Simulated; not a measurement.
# H on Al(111): change of the work function, part 2 of 2

Wanted: Δφ(θ) for H/Al(111), starting from the fcc site.

Plane-wave DFT, PBE, built-in PAW (set soft_1); PAW set soft_1.

So far, work function, upper face (eV): step 2 (the clean slab) 4.02; step 3 (37 atoms, coverage 0.111 ML, cell 3x3) 4.00; step 4 (17 atoms, coverage 0.25 ML, cell 2x2) 3.94.

### 5. The covered slab, k-mesh 6×6×1, coverage 0.5 ML (continued)

Relaxation path:

```tsv
step	energy less that of the first step (eV)	largest force component (eV/Å)
1	0.0000	0.9496
2	-0.3701	0.4131
3	-0.4371	0.0873
4	-0.4333	0.1097
5	-0.4411	0.0112
```

Relaxation step 4 was tried and not accepted.

Forces are held to the 4 operations that the run works with; a distortion that breaks them can't arise in this run.

The atoms that moved most (Å):

```tsv
atom	dx	dy	dz	length
H18	0.000	-0.005	0.322	0.322
H17	0.000	-0.005	0.322	0.322
Al4	0.000	-0.075	-0.019	0.077
Al12	0.000	-0.075	-0.019	0.077
Al11	0.000	-0.008	0.058	0.058
Al3	0.000	-0.008	0.058	0.058
Al8	0.000	0.025	-0.020	0.032
Al16	0.000	0.025	-0.020	0.032
```

The relaxed structure:

```
Al H
1.0
     5.72756    0.00000    0.00000
     2.86378    4.96022    0.00000
     0.00000    0.00000   25.55657
Al H
16 2
Direct
  0.00000 0.00000 0.35216
  0.16667 0.16667 0.44365
  0.33418 0.33164 0.53533
  0.00756 0.98489 0.62362
  0.00000 0.50000 0.35216
  0.16667 0.66667 0.44365
  0.33291 0.83418 0.53228
  0.99746 0.50508 0.62357
  0.50000 0.00000 0.35216
  0.66667 0.16667 0.44365
  0.83418 0.33164 0.53533
  0.50756 0.98489 0.62362
  0.50000 0.50000 0.35216
  0.66667 0.66667 0.44365
  0.83291 0.83418 0.53228
  0.49746 0.50508 0.62357
  0.16714 0.16571 0.66042
  0.66714 0.16571 0.66042
```

The density of states has structure finer than the step of the table below, so its rows give means over 0.25 eV, whole bins alone (the curve runs from -8 to 1.98 eV). Peaks (eV: height): -4.030: 17.9, -2.770: 9.88, -0.930: 12.1, -0.330: 10.3, 0.420: 10.2, 0.660: 14.5, 1.140: 11.2.

Table of density of states by energy, zero at the Fermi level; means over each step:

```tsv
energy (eV)	density of states (states/eV a cell)
-7.75	3.52
-7.50	4.57
-7.25	2.75
-7.00	4.54
-6.75	4.52
-6.50	6.04
-6.25	3.64
-6.00	3.91
-5.75	5.85
-5.50	3.25
-5.25	4.66
-5.00	6.49
-4.75	4.30
-4.50	5.55
-4.25	3.29
-4.00	7.55
-3.75	5.41
-3.50	5.69
-3.25	5.33
-3.00	6.59
-2.75	6.94
-2.50	6.17
-2.25	6.07
-2.00	5.53
-1.75	5.60
-1.50	5.43
-1.25	6.24
-1.00	8.27
-0.75	4.97
-0.50	6.44
-0.25	7.96
0.00	7.10
0.25	8.37
0.50	8.37
0.75	7.57
1.00	6.14
1.25	8.35
1.50	6.29
1.75	6.04
```

The relaxation took 5 steps and lowered the energy by 0.44 eV; the largest force on the free atoms ends at 0.011 eV/Å.

The covered face has 3.87 eV, -0.15 eV against the clean one; the bare back face has moved by +0.06 eV, a measure of how thin the slab is.

### 6. Adsorbate added, k-mesh 12×12×1, coverage 1 ML

System of this step: Al4H (H/Al(111)). The cell holds 5 atoms: 4 Al and 1 H. Its edges and angles: a = 2.864 Å, b = 2.864 Å, c = 25.557 Å, α = 90.0°, β = 90.0°, γ = 60.0°. Vacuum lies along c.

Contents of input.yaml:

```yaml
crystal:
  lattice:
    - [2.8637824638, 0.0, 0.0]
    - [1.4318912319, 2.4801083646, 0.0]
    - [0.0, 0.0, 25.5565748902]
  atoms:
    - { symbol: Al, position: [0.0, 0.0, 0.3521598664] }
    - { symbol: Al, position: [0.3333333333, 0.3333333333, 0.4436536836] }
    - { symbol: Al, position: [0.6666666667, 0.6666666667, 0.5330712161] }
    - { symbol: Al, position: [0.0, 0.0, 0.6243628091] }
    - { symbol: H, position: [0.3333333333, 0.3333333333, 0.6478401336] }
kpoints:
  mp_grid: { grid: [12, 12, 1] }
hamiltonian:
  xc: pbe
  pseudopotentials: { kind: paw, paw: { folder: soft_1 } }
scf:
  occupations: { method: fermi_dirac, width: 0.1 }
  convergence: { dr2_threshold: 1.0e-08 }
efield:
  axis: 3
  dipole_correction: true
  ramp_position: 0.97
  ramp_width: 0.06
relax:
  f_tol: 0.02
  max_steps: 60
  constraints: [{ sites: [0, 1] }]
output:
  write_potential: true
  write_density: true
  volumetric_format: npy
```

Started as:

```console
$ dft run input.yaml --threads 2 --pin off --max-ram 4096MiB --backend cpu --events-out ev --progress --plain --runs-dir out
```

The job ended after 12 s (2 threads of Arm Neoverse V1, shared host; peak memory 0.36 GiB).

Relaxation path:

```tsv
step	energy less that of the first step (eV)	largest force component (eV/Å)
1	0.0000	1.2125
2	-0.2102	0.4943
3	-0.2487	0.1639
4	-0.2508	0.0475
5	-0.2525	0.0131
```

Forces are held to the 6 operations that the run works with; a distortion that breaks them can't arise in this run.

The atoms that moved most (Å):

```tsv
atom	dx	dy	dz	length
H5	0.000	0.000	0.411	0.411
Al3	0.000	0.000	0.061	0.061
```

The relaxed structure:

```xyz
5
Lattice="2.8638 0.0000 0.0000 1.4319 2.4801 0.0000 0.0000 0.0000 25.5566" Properties=species:S:1:pos:R:3
Al    0.0000    0.0000    9.0000
Al    1.4319    0.8267   11.3383
Al    2.8638    1.6534   13.6840
Al    0.0000    0.0000   15.9552
H     1.4319    0.8267   16.9673
```

Running mean over 2.338 Å of the planar mean; the ramp of the sawtooth is left out. Table of electron's electrostatic potential energy less the Fermi level by z:

```tsv
z (Å)	electron's electrostatic potential energy less the Fermi level (eV)
3	4.19
4	4.19
5	4.19
6	4.09
7	3.05
8	-0.913
9	-3.86
10	-4.04
11	-4.06
12	-4.02
13	-4.02
14	-4.21
15	-4.49
16	-5.04
17	-2.28
18	2.04
19	3.74
20	3.86
21	3.87
22	3.87
```

The relaxation took 5 steps and lowered the energy by 0.25 eV; the largest force on the free atoms ends at 0.013 eV/Å.

The covered face has 3.87 eV, -0.15 eV against the clean one; the bare back face has moved by +0.18 eV, a measure of how thin the slab is.

### 7. Work function against coverage

This step: plane-wave DFT, PBE, built-in PAW (set soft_1); work function against coverage; PAW set soft_1.

The runs are now put side by side.

Numbers from this step:

| Quantity | Value |
| --- | --- |
| work function of the clean face | 4.020 eV |
| largest change of the work function | -0.1508 eV |

Work function of the covered face against coverage:

```tsv
coverage (adsorbates/nm²)	work function of the covered face (eV)
0.00	4.02
1.56	4.00
3.52	3.94
7.04	3.87
14.08	3.87
```

The dipole per adsorbate comes from the change of the cell's dipole. Coverage, by row:

```tsv
coverage (1/nm²)	coverage (ML)	work function (eV)	change (eV)	dipole per adsorbate, positive end outwards (debye)	mean height of the added atoms over the highest substrate atom (Å)
1.564	0.1111	3.997	-0.02293	0.091	0.9031
3.52	0.25	3.943	-0.07715	0.089	0.9087
7.04	0.5	3.869	-0.1508	0.08	0.9407
14.08	1	3.871	-0.1485	0.061	1.012
```

### 8. What came out

```yaml
work_function_of_the_clean_face: 4.02 eV
work_function_at_0p11_ml: 4.00 eV
work_function_at_0p25_ml: 3.94 eV
work_function_at_0p5_ml: 3.87 eV
work_function_at_1_ml: 3.87 eV
dipole_per_adsorbate_at_0p11_ml_positive_end_outwards: 0.09 D
```

**Reading.** At the lowest coverage H changes the work function of Al(111) by under 0.15 eV, within the error of so thin a slab; the largest change, -0.15 eV, comes at higher coverage. The slab has 4 layers, at the tabulated experimental lattice constant, one starting site was run, and quantum-size effects of a slab this thin can reach one or two tenths of an eV.

[Logs are printed without paths, hosts, clocks, repeated set-up lines and the standing remarks that a program may print on its own settings, such as how far it seeks lower states.]

[Hosts, paths, dates, database ids (printed as entryN), source tags and the programs' standing remarks are cut or masked in the printed files.]

[Maps of the electrostatic potential energy from the program leave out the sawtooth potential of an applied field or a dipole correction, so their vacuum need not be flat; planar profiles and work functions include it.]

[The density of states shown here was stored with 400 of the rows of the run's finer table, so its peaks can read low, often by over a quarter, or be missed, and its means over a window can be off by a tenth or more.]
